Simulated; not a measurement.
**What other settings do to the phonons of SnSe2 monolayer (1T)**

Which inputs matter for the phonons of SnSe2 monolayer (1T), and which break the run?

Calculated with an electronic-structure code; DFT PBEsol, scalar-relativistic, plane waves, PAW.

### 1. Starting point

The cell holds 3 atoms: 1 Sn and 2 Se. Cell: a = 3.802 Å, b = 3.802 Å, c = 29.927 Å, α = 90.0°, β = 90.0°, γ = 120.0°. Vacuum lies along c.

### 2. Zone-centre response

The cell comes from relaxations at this level that are not shown. The zone centre comes first: it holds the modes that light can see, as far as symmetry allows. The response to a homogeneous field gives the Born charges and the dielectric tensor, and its change with displacement the Raman tensors.

The input, input.yaml:

```yaml
crystal:
  lattice:
    - [3.8022403581, 0.0, 0.0]
    - [-1.9011201791, 3.2928367414, 0.0]
    - [0.0, 0.0, 29.9272]
  atoms:
    - { symbol: Sn, position: [0.0, 0.0, 0.3341441899] }
    - { symbol: Se, position: [0.3333333333, 0.6666666667, 0.3871645962] }
    - { symbol: Se, position: [0.6666666667, 0.3333333333, 0.2811237836] }
  periodic: [true, true, false]
kpoints:
  mp_grid: { grid: [9, 9, 1] }
hamiltonian:
  xc: pbesol
scf:
  occupations: { method: fixed }
output:
  eigenvalues: true
phonons:
  method: dfpt
  dielectric: true
  raman: true
```

Command:

```sh
$ dft run input.yaml --threads 8 --pin off --max-ram 14336MiB --backend cpu --events-out ev --progress --plain --runs-dir out
```

Numbers of over 12 decimals in the logs are rounded to 6 here.

The log of the run:

```text
Warning: phonons.dielectric: true without phonons.rigid_motions: the static dielectric tensor ε⁰ will be withheld (ε∞, Z* and the rows of modes are given); for a crystal or a slab, whose only rigid motions are the translations, set phonons.rigid_motions: translations
Warning: crystal.symmetry: narrowed to the stabiliser of the run's FFT grids — unitary ops 12 → 6. A phonons.method: dfpt run fills in the rows of the dynamical matrix that it does not solve by its symmetry operations, which is exact only for operations that map its FFT grids onto themselves: filled in by any other, the frequencies could depend on the order in which like atoms are typed, or, by more than the grids' own error, on where the crystal sits among the grids' points. Excluded: 6 operations. The run can therefore solve more perturbations, solve them on more k-points, or both, and cost more. [rest of the remark cut]
Engine: dft, aarch64-unknown-linux-gnu
Pseudopotentials: kind: paw
Pseudopotential: Sn, paw, valence charge 14, recommended cutoff 420 eV (normal), Sn.paw
Pseudopotential: Se, paw, valence charge 16, recommended cutoff 420 eV (normal), Se.paw
Functional definition: PBEsol
  exchange = pbesol_x
  correlation = pbesol_c
Crystal: 3 atoms, lattice volume = 374.693 Å³
Basis set: ecut = 420 eV, 7301 PW (Γ), exchange–correlation on 54×54×432 points (8 copies of the dense FFT grid, shifted against one another)
Bands: 28, of which v1, the nominal top of the filled ones, is band 23 counted from 1 (22 counted from 0)
Symmetry: 12 space group operations
k-points: 25 of 81 (irreducible under 2 space group operations, time reversal used)
Non-local potential: Sn, projectors of the file, l = 0: 2, l = 1: 2, l = 2: 2, l = 3: 2
Non-local potential: Se, projectors of the file, l = 0: 2, l = 1: 2, l = 2: 3, l = 3: 1
PAW form: soft (Blöchl's): semilocal exchange-correlation on the pseudo side does not see the compensation charge
PAW frozen core: Sn, regenerated for the run's functional, and the local potential with it (the file was generated under x = pbe(κ = 0.804, μ = 0.219515), c = pbe(β = 0.066725))
PAW frozen core: Se, regenerated for the run's functional, and the local potential with it (the file was generated under x = pbe(κ = 0.804, μ = 0.219515), c = pbe(β = 0.066725))
PAW one-centre angular grid: Sn, 590 points (default); XC on 64 Gauss nodes
PAW one-centre angular grid: Se, 590 points (default); XC on 64 Gauss nodes
Initial density: superposition of atomic densities (neutral atoms: chi_scale 0, normalization atom), corrected by the library's trained network
Initial wavefunctions: pseudopotential atomic-orbital guess
Functional: x = pbesol(κ = 0.804, μ = 0.123457), c = pbesol(β = 0.046)
SCF iter   1: F=—  HF=-16799.166346 eV  |F-HF|=—  |Δ(HF+E_count)|=         —  Δρ=1.26e-3  dr2=6.33e-3  ethr=1.77e-3  ⟨swp⟩=7.4  Hψ=3037  notcnv=0  defer=68
preconditioner: auto → Resta (q_TF=auto, 1.923 Å⁻¹)  ε∞=1.6  [insulator: Δε(μ)=0.786 eV  Ē_g=9.919 eV  n_scr=36 (ndim 8)  ℏωp=7.7 eV  f_vac=0.772  ε∞_Penn≈1.6  vacuum switching on, ρ_ref=7.1e-3 e/Å³]
SCF iter   2: F=—  HF=-16799.160732 eV  |F-HF|=—  |Δ(HF+E_count)|=   5.61e-3  Δρ=4.73e-4  dr2=6.55e-4  ethr=1.38e-5  ⟨swp⟩=5.7  Hψ=2118  notcnv=0  defer=74
SCF iter   3: F=—  HF=-16799.161232 eV  |F-HF|=—  |Δ(HF+E_count)|=   5.00e-4  Δρ=1.70e-4  dr2=1.02e-4  ethr=1.42e-6  ⟨swp⟩=2.7  Hψ=1095  notcnv=0  defer=74
SCF iter   4: F=—  HF=-16799.161358 eV  |F-HF|=—  |Δ(HF+E_count)|=   1.27e-4  Δρ=6.76e-5  dr2=1.62e-5  ethr=2.21e-7  ⟨swp⟩=3.0  Hψ=1079  notcnv=0  defer=74
SCF iter   5: F=—  HF=-16799.161378 eV  |F-HF|=—  |Δ(HF+E_count)|=   1.92e-5  Δρ=2.01e-5  dr2=4.46e-6  ethr=3.53e-8  ⟨swp⟩=3.3  Hψ=1139  notcnv=0  defer=74
SCF iter   6: F=—  HF=-16799.161419 eV  |F-HF|=—  |Δ(HF+E_count)|=   4.13e-5  Δρ=4.46e-6  dr2=6.41e-8  ethr=9.70e-9  ⟨swp⟩=2.6  Hψ=926  notcnv=0  defer=72
SCF iter   7: F=—  HF=-16799.161419 eV  |F-HF|=—  |Δ(HF+E_count)|=   1.72e-7  Δρ=1.17e-6  dr2=3.75e-9  ethr=1.39e-10  ⟨swp⟩=3.8  Hψ=1662  notcnv=0  defer=72
SCF iter   8: F=—  HF=-16799.161419 eV  |F-HF|=—  |Δ(HF+E_count)|=   5.72e-8  Δρ=1.66e-7  dr2=8.01e-11  ethr=1.00e-12  ⟨swp⟩=26.5  Hψ=7509  notcnv=0
SCF iter   9: F=-16799.161419 eV  HF=-16799.161419 eV  |F-HF|=2.55e-11  |Δ(HF+E_count)|=   1.24e-9  Δρ=7.37e-8  dr2=1.59e-11  ethr=1.00e-12  ⟨swp⟩=8.2  Hψ=3563  notcnv=0
SCF 1 converged in 9 iterations: F = -16799.161419 eV  dr2 = 1.59e-11
  greatest PAW one-centre occupation: 1.000 electrons in one spin orbital (limit 2), on the Se atom at site 2 (counted from 0), in its partial waves of l = 2
NSCF: frozen V_eff on 2 k-points
DFPT response loops at Γ: preconditioner auto → none (the input reference at scf.mixing.eps_inf says where Resta's filter doesn't serve); β = 0.50; Broyden in place of MSR1
── the response to a field inside a basis, on 16×16×2 k-points: an SCF that follows is theirs, and a resumed run solves both again ──
Bands: 24, of which v1, the nominal top of the filled ones, is band 23 counted from 1 (22 counted from 0)
k-points: 136
Initial density: handed on by an earlier stage of this run
Initial wavefunctions: pseudopotential atomic-orbital guess (no wavefunctions were taken with the density)
Eigensolver: Dense (136 Hₖ)
SCF iter   1: F=—  HF=-16799.151645 eV  |F-HF|=—  |Δ(HF+E_count)|=         —  Δρ=4.87e-5  dr2=4.10e-6  ethr=1.00e-1
preconditioner: auto → Resta (q_TF=auto, 1.923 Å⁻¹)  ε∞=2.3  [insulator: Δε(μ)=0.773 eV  Ē_g=6.786 eV  n_scr=36 (ndim 8)  ℏωp=7.7 eV  f_vac=0.771  ε∞_Penn≈2.3  vacuum switching on, ρ_ref=3.3e-3 e/Å³]
SCF iter   2: F=—  HF=-16799.151646 eV  |F-HF|=—  |Δ(HF+E_count)|=   1.55e-6  Δρ=2.52e-5  dr2=1.15e-6  ethr=8.92e-9
SCF iter   3: F=—  HF=-16799.151647 eV  |F-HF|=—  |Δ(HF+E_count)|=   8.88e-7  Δρ=7.37e-6  dr2=1.87e-7  ethr=2.49e-9
SCF iter   4: F=—  HF=-16799.151647 eV  |F-HF|=—  |Δ(HF+E_count)|=   6.66e-8  Δρ=1.15e-6  dr2=7.49e-9  ethr=4.07e-10
SCF iter   5: F=—  HF=-16799.151647 eV  |F-HF|=—  |Δ(HF+E_count)|=   1.59e-8  Δρ=4.53e-7  dr2=7.81e-10  ethr=1.63e-11
SCF iter   6: F=-16799.151647 eV  HF=-16799.151647 eV  |F-HF|=1.71e-10  |Δ(HF+E_count)|=   4.51e-9  Δρ=7.99e-8  dr2=3.32e-11  ethr=1.70e-12
SCF 1 converged in 6 iterations: F = -16799.151647 eV  dr2 = 3.32e-11
  greatest PAW one-centre occupation: 1.000 electrons in one spin orbital (limit 2), on the Se atom at site 1 (counted from 0), in its partial waves of l = 2
DFPT response loops at Γ: mixed as the last ones told, above
DFPT response loops at Γ: mixed as the last ones told, above
SCF converged after 9 iterations
Free energy (F): -16799.161419 eV
Harris-Foulkes:  -16799.161419 eV  (|F-HF|=2.55e-11)
Internal energy: -16799.161419 eV  (E = F + TS)
E sigma→0 (E₀):  -16799.161419 eV
Fermi energy:    -5.980604 eV
--- Per-component energies (eV) ---
  E_band       = -1501.531203
  E_kinetic    = 424.961615
  E_local      = -95383.469356  (includes V_loc(G=0)·N_el)
  E_nonlocal   = -1214.531651
  E_hartree    = 47444.672051
  E_xc         = -584.283503
  E_vxc        = -291.329821  (∫ρ·V_xc dr)
  E_paw        = -7805.533857  (= ΣΔE_a)
  E_vpaw       = 73.495058  (= ΣTr[D̂ρ^β])
  E_aug_tail   = -0.001232  (compensation charges beyond the density's cutoff)
  E_ewald      = 40316.722773
  E_core_change = 2.301741  (= ΣΔE_core)
  E_smearing   = -0.000000  (= −TS)
  E_closure    = 0.000000  (closes the sum)
  Σ components = -16799.161419   (vs F -16799.161419, Δ=0.00e0)
--- Band table (eV; the first three rows and the last of 25) ---
  k-point 0: bands = [... 19 lower, -6.4654, -6.4654, -6.0597, -6.0597, -4.3534, -2.9472, -1.3745, -1.3745, ... 1 higher]
  k-point 1: bands = [... 19 lower, -7.1336, -6.8478, -6.6930, -5.9806, -3.7860, -2.3038, -1.5029 (-1.5029°), -1.0859, ... 1 higher]
  k-point 2: bands = [... 19 lower, -7.7584, -7.4534, -6.9296, -6.0549, -3.9507, -1.9806, -0.5946 (-0.5946°), -0.5418, ... 1 higher]
  k-point 24: bands = [... 19 lower, -9.2573, -8.1714, -7.2879, -6.4865, -3.9469, -1.2951, -0.4766, 0.0277, ... 1 higher]
  ° read free of the cell's end (the report's vacuum.weakly_bound_levels)
--- Phonons (Γ-DFPT): 6 representative perturbations + reference, on 25 of 81 k-points (Σ response iterations 22) ---
  ASR residual: 2.609e-4 → 0.000e0 eV/Å²; symmetrization residual: 4.343e-5 eV/Å²
  The last average, over the group as it would stand without the narrowing to the FFT grids, took up to 1.853e-5 eV/Å² of the zone centre's force constants
  ASR residual per site (eV/Å²): 2.61e-4 8.01e-5 5.18e-5
  Γ frequencies (cm⁻¹): 0.00 0.00 0.00 108.72 108.72 146.67 146.67 184.31 258.05
  ε∞ (high-frequency dielectric tensor):
        3.100543    -0.000000     0.000000
       -0.000000     3.100543    -0.000000
        0.000000    -0.000000     1.176642
  α∞ (the layer's polarisability for a field applied outside it; Å, Gaussian; ε∞ is over the cell's 29.927 Å):
        5.002508    -0.000000     0.000000
       -0.000000     5.002508    -0.000000
        0.000000    -0.000000     0.420679
  ε⁰ (static dielectric tensor): not given — the deck does not say what the cell's rigid motions are, and on a molecule in a box or a wire the rigid rotations would enter the sum over the modes at Γ. For a crystal or a slab, whose only rigid motions are the translations, set phonons.rigid_motions: translations.
  Born effective charges Z* (e; rows j = field, columns β = displacement):
    site 0:
         4.91932   -0.00000    0.00000
        -0.00000    4.91932   -0.00000
         0.00000   -0.00000    0.28493
    site 1:
        -2.45966    0.00000   -0.00000
         0.00000   -2.45966    0.00000
        -0.00000    0.00000   -0.14247
    site 2:
        -2.45966    0.00000   -0.00000
         0.00000   -2.45966    0.00000
        -0.00000    0.00000   -0.14247
  Z* charge neutrality: 2.889e-3 e pre-enforcement
  solved inside a basis spanned on kpoints, on 16×16×2 k-points transformed towards the longest dipole: ε∞ is read to err by 1.4e-2, Z* by 5.9e-2 e (field_mesh: kpoints solves on kpoints); Z* is corrected for what the basis lacks
  Raman tensors (in the event stream and the table raman_tensors.tsv): an entry may err by 6.1e-1 Å², one of the second-order susceptibility by 8.6e-19 pm/V (basis, points and sum rule); their sum over the sites missed zero by 7.105e-15 Å² ahead of its enforcement
  optical modes at Γ without the LO–TO term, one row a degenerate level:
      ω (cm⁻¹)  modes    IR ((D/Å)²/amu)  static Raman (Å⁴/amu)  depolarisation
        108.72      2             0.0000                66.0481           0.750
        146.67      2            16.4760                 0.0000               —
        184.31      1             0.0000              1002.3397           0.117
        258.05      1             0.0276                 0.0000               —
```

It took 11 min on 8 threads of Arm Neoverse V2, shared host; peak memory 3.9 GiB.

Numbers from this step:

| Item | Value |
| --- | --- |
| gap on the k-mesh | 0.8004 eV |
| sum-rule residual before enforcement | 2.61e-4 eV/Å² |
| miss of the charge sum rule | 0.002889 e |
| estimated error of the dielectric tensor | 0.01382 |
| estimated error of the Born charges | 0.05918 e |
| point group | -3m |
| area per atom | 4.173 Å² |
| highest optical mode at the zone centre (no LO-TO term) | 258.1 cm⁻¹ |
| lowest optical zone-centre mode | 108.7 cm⁻¹ |
| largest Born charge (third of the trace) | 3.374 e |

Without the LO-TO term. Patterns of degenerate modes are one choice out of their space. The modes at Γ (shares of kinetic energy by element, %):

```csv
mode,frequency (cm⁻¹),symmetry,Sn %,Se %
1,0.0,acoustic,43,57
2,0.0,acoustic,43,57
3,0.0,acoustic,43,57
4,108.7,Eg,0,100
5,108.7,Eg,0,100
6,146.7,Eu,57,43
7,146.7,Eu,57,43
8,184.3,A1g,0,100
9,258.1,A2u,57,43
```

Displacements in mode 5 (108.7 cm⁻¹), the largest set to 1:
```
Sn1  0.00  0.00  0.00
Se2 -1.00 -0.08  0.00
Se3  1.00  0.08  0.00
```

Displacements in mode 9 (258.1 cm⁻¹), the largest set to 1:
```
Sn1  0.00  0.00  1.00
Se2  0.00  0.00 -0.75
Se3  0.00  0.00 -0.75
```

Before it was imposed, the acoustic sum rule was missed by 2.6e-4 eV/Å² and the charge sum rule by 0.0029 e. Small misses are needed for a sound result but don't prove that mesh and cutoff are converged. The lowest optical mode is real, 109 cm⁻¹.

### 3. Phonons on a q mesh

Stability and thermal properties need the whole zone. Linear response on a 3×3×1 q mesh gives force constants as far as a supercell of that size would, and the tensors from the zone-centre run are typed in so that the long-range dipole term is interpolated apart.

input.yaml, the sections that differ from step 2:

```yaml
phonons:
  method: dfpt
  qmesh: [3, 3, 1]
  temperatures: { t_max: 1000, t_step: 50 }
  qpath:
    path:
      - [0.0, 0.0, 0.0]
      - [0.5, 0.0, 0.0]
      - [0.33333333, 0.33333333, 0.0]
      - [0.0, 0.0, 0.0]
    npoints: 10
  isolated: true
  non_analytic_term:
    high_frequency_dielectric_tensor: [[3.1005, 0.0, 0.0], [0.0, 3.1005, 0.0], [0.0, 0.0, 1.1766]]
    born_effective_charges:
      - { species: Sn, tensor: [[4.9193, 0.0, 0.0], [0.0, 4.9193, 0.0], [0.0, 0.0, 0.2849]] }
      - { species: Se, tensor: [[-2.4597, 0.0, 0.0], [0.0, -2.4597, 0.0], [0.0, 0.0, -0.1425]] }
      - { species: Se, tensor: [[-2.4597, 0.0, 0.0], [0.0, -2.4597, 0.0], [0.0, 0.0, -0.1425]] }
    source: "zone-centre run at this cell"
# crystal, kpoints, hamiltonian, scf, output: as in step 2
```

The log of the run:

```text
Warning: phonons: the dynamical matrix that this run interpolates holds no multipole term above the dipole-dipole one, and a site of this crystal is no centre of inversion, so its interpolated transverse optical and acoustic branches and sound speeds can stay off near Gamma, and the density of states and the thermodynamics with them. What a run solves at a wave vector of phonons.qpoints, Gamma apart, where the deck admits one, is free of this, and under fd what a larger phonons.supercell samples
[...]
Crystal: 3 atoms, lattice volume = 374.693 Å³
Basis set: ecut = 420 eV, 7301 PW (Γ), exchange–correlation on 54×54×432 points (8 copies of the dense FFT grid, shifted against one another)
Bands: 28, of which v1, the nominal top of the filled ones, is band 23 counted from 1 (22 counted from 0)
Symmetry: 12 space group operations
k-points: 12 of 81 (irreducible under 6 space group operations, time reversal used)
[...]
SCF iter   1: F=—  HF=-16799.165737 eV  |F-HF|=—  |Δ(HF+E_count)|=         —  Δρ=1.26e-3  dr2=6.30e-3  ethr=1.77e-3  ⟨swp⟩=7.6  Hψ=1475  notcnv=0  defer=33
[...]
SCF iter  10: F=-16799.161419 eV  HF=-16799.161419 eV  |F-HF|=2.55e-11  |Δ(HF+E_count)|=  1.09e-11  Δρ=6.54e-9  dr2=1.32e-13  ethr=1.00e-12  ⟨swp⟩=7.0  Hψ=1539  notcnv=0
SCF 1 converged in 10 iterations: F = -16799.161419 eV  dr2 = 1.32e-13
[...]
NSCF: frozen V_eff on 12 k-points
[...]
DFPT response loops at q = (0, 0, 0) (fractional): preconditioner auto → none (the input reference at scf.mixing.eps_inf says where Resta's filter doesn't serve); β = 0.50; Broyden in place of MSR1
[...]
SCF converged after 10 iterations
Free energy (F): -16799.161419 eV
[...]
Internal energy: -16799.161419 eV  (E = F + TS)
E sigma→0 (E₀):  -16799.161419 eV
Fermi energy:    -5.980604 eV
[...]
--- Band table (eV; the first three rows and the last of 12) ---
  k-point 0: bands = [... 19 lower, -6.4654, -6.4654, -6.0597, -6.0597, -4.3534, -2.9472, -1.3745, -1.3745, ... 1 higher]
  k-point 1: bands = [... 19 lower, -7.1336, -6.8478, -6.6930, -5.9806, -3.7860, -2.3038, -1.5029 (-1.5029°), -1.0859, ... 1 higher]
  k-point 2: bands = [... 19 lower, -7.7584, -7.4534, -6.9296, -6.0549, -3.9507, -1.9806, -0.5946 (-0.5946°), -0.5418, ... 1 higher]
  k-point 11: bands = [... 19 lower, -9.7570, -9.3784, -6.9001, -6.9001, -4.1647, -0.7577, -0.7577, 0.6592, ... 1 higher]
  ° read free of the cell's end (the report's vacuum.weakly_bound_levels)
--- Phonons (Γ-DFPT): 6 representative perturbations + reference (Σ response iterations 20) ---
  ASR residual: 1.015e-4 → 0.000e0 eV/Å²; symmetrization residual: 2.482e-5 eV/Å²
[...]
ASR residual per site (eV/Å²): 1.01e-4 2.83e-5 2.16e-5
  Γ frequencies (cm⁻¹): 0.00 0.00 0.00 108.72 108.72 146.67 146.67 184.31 258.05
--- Phonons (arbitrary-q DFPT): 3 irreducible q on the 3×3×1 mesh ---
  q = [0.0000, 0.0000, 0.0000] (star 1, of the zone-centre solve; hermiticity 2.99e-6, symmetrization 7.47e-11, taken by the last average 1.23e-6): -0.00 0.00 0.00 108.72 108.72 146.67 146.67 184.31 258.05
  q = [0.0000, 0.3333, 0.0000] (star 6, 9 solved perturbations on 45 of 81 k-point pairs; hermiticity 2.66e-6, symmetrization 2.41e-10, taken by the last average 1.31e-6): 41.58 61.78 103.23 110.55 151.66 158.21 166.73 180.29 220.14
  q = [0.3333, 0.3333, 0.0000] (star 2, 6 solved perturbations in 192 linear systems a pass and spin channel, the states on 45 of 81 k-point pairs; hermiticity 2.34e-6, symmetrization 3.00e-6, taken by the last average 1.81e-6): 55.18 111.71 111.71 139.84 139.84 154.90 155.97 192.67 192.67
  sum rule: each row above includes the acoustic sum rule's correction from the zone centre's row sums; it moved no ω² by more than (0.48 cm⁻¹)²
  mesh force constants: q→R imaginary residual 0.00e0; ASR residual 1.015e-4 → 0.000e0 eV/Å²; symmetrization residual 8.882e-15 eV/Å²
  interpolated dispersion: 31 rows × 9 modes
  density of states and harmonic sums: on the 21×21×1 q-mesh, interpolated from the force constants of a 3×3×1 supercell (with the dipole–dipole term of supplied tensors)
  largest difference from the sums on the solved wave vectors: F 4.72e-2 eV, S 6.13e-5 and C_V 1.40e-5 eV/K
  zero-point energy: 0.073862 eV/cell   skipped modes (ω ≤ 0): 12, of them read as no rigid motion or as one in doubt: 9 (1.633e-1 modes/cell left out, lowest -16.59 cm⁻¹)   left out of the sums: 1.89e-2 of the cell's modes: C_V's classical limit lies that fraction below 3 k_B per atom; for a crystal, a wire or a layer, F and S can be off by more, and a phonons.interpolated_qmesh denser along its periods is the remedy for the sampling
```

Elapsed: 1.9 min, on 8 threads; peak memory 2 GiB; 14 min of CPU time.

Numbers from this step:

| Quantity | Value |
| --- | --- |
| sum-rule residual before enforcement | 1.01e-4 eV/Å² |
| lowest frequency on the path | -16.51 cm⁻¹ |
| highest frequency on the path or at a solved wavevector | 258.1 cm⁻¹ |
| lowest mode on the q mesh (acoustic modes at Γ apart) | 41.58 cm⁻¹ |

Frequencies (cm⁻¹) solved at each irreducible wavevector; negative means imaginary. Frequencies by wavevector, by row:

```csv
q in reciprocal lattice units,star,mode 1,mode 2,mode 3,mode 4,mode 5,mode 6,mode 7,mode 8,mode 9
0 0 0,1,0,0,0,108.7,108.7,146.7,146.7,184.3,258.1
0 0.3333 0,6,41.6,61.8,103.2,110.5,151.7,158.2,166.7,180.3,220.1
0.3333 0.3333 0,2,55.2,111.7,111.7,139.8,139.8,154.9,156,192.7,192.7
```

Symmetry leaves 3 wavevectors to solve. The lowest mode among them, the acoustic zeros apart, lies at q = (0, 0.333, 0) and is real, 41.6 cm⁻¹. Between them the interpolated path dips to 17i cm⁻¹.

### 4. Test: Raman on, field off

The change under test: Raman on, field off. Against the base run the input also has no q mesh and a cap on SCF iterations.

input.yaml, the sections that differ from step 3:

```yaml
scf:
  occupations: { method: fixed }
  max_iter: 80
phonons:
  method: dfpt
  dielectric: false
  raman: true
# crystal, kpoints, hamiltonian, output: as in step 3
```

The log of the run:

```text
Error: invalid value for `phonons.raman`: set without dielectric: true under method: dfpt — Raman tensors are formed of the response to a field; remove raman, or set dielectric: true
```

Wall time 0.02 s (8 threads); peak memory 0.032 GiB.

The program refused the input before any cycle.

The program's message: “Error: invalid value for `phonons.raman`: set without dielectric: true under method: dfpt — Raman tensors are formed of the response to a field; remove raman, or set dielectric: true”

The fault put into the input: Raman tensors without the field response.

(Part 1 of 2 ends here.)

[Logs are printed without paths, hosts, clocks, repeated set-up lines and the standing remarks that a program may print on its own settings, such as how far it seeks lower states.]

[Hosts, paths, dates, database ids (printed as entryN), source tags and the programs' standing remarks are cut or masked in the printed files.]
